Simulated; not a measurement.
# A thicker film of CaS (110) from two thinner ones

In a field along its normal an insulating film takes a dipole p. Written as a length, p/(ε₀AE), it should grow by 1 − 1/ε for each ångström added.

**Method.** Plane waves with PAW datasets (the program's set soft_2), LDA; rocksalt films relaxed at a bulk in-plane lattice constant near the measured one, then held in weak fields of both signs with a dipole correction (A is the cell's area, E the outer field).

| run | distance between the outer atoms (Å) | p/(ε₀AE) (Å) |
| --- | --- | --- |
| 5 units | 7.731 | 8.829 |
| 8 units | 13.552 | 13.534 |
| 12 units | 21.313 | ? |

Q: Estimate the withheld value from the rows shown.

Two rows fix a line: slope = (13.534 − 8.829) / (13.552 − 7.731) = 0.8083, intercept 2.5800. That slope means ε = 1/(1 − 0.8083) = 5.22. At 21.313 it gives 0.8083 × 21.313 + 2.5800 = 19.807 Å, beyond the rows fitted. Rounding of the rows alone allows about ±0.003 Å there; two rows can't show whether the line holds.

The run itself gives 19.832 Å: a miss of +0.025 Å, or 0.1 % of the value. The length is met to within 1 %, though ε is more sensitive than the length: the two thickest films give ε = 5.30.

**Limits.** This is the electronic response alone. A unit is one step of the cut along the normal (a plane, a pair of planes or a cell), and the layers relax along it, away from their bulk spacing where the functional's lattice constant differs from the one held.

Measured cost of this study's runs, whether or not they are used above (LDA, CaS, k-mesh 8×6×1, cutoff 420 eV), all on 4 threads of Arm Neoverse V1, shared host:

| run | atoms | runs | wall time |
| --- | --- | --- | --- |
| relaxation of atoms | 10 | 3 | 55 to 70 s each |
| SCF | 10 | 3 | 24 to 26 s each |
| relaxation of atoms | 16 | 1 | 3 min |
| SCF | 16 | 3 | 55 to 60 s each |
| relaxation of atoms | 24 | 3 | 4.9 to 7 min each |
| SCF and DOS | 24 | 1 | 2.1 min |
| SCF | 24 | 2 | 2.2 to 2.3 min each |
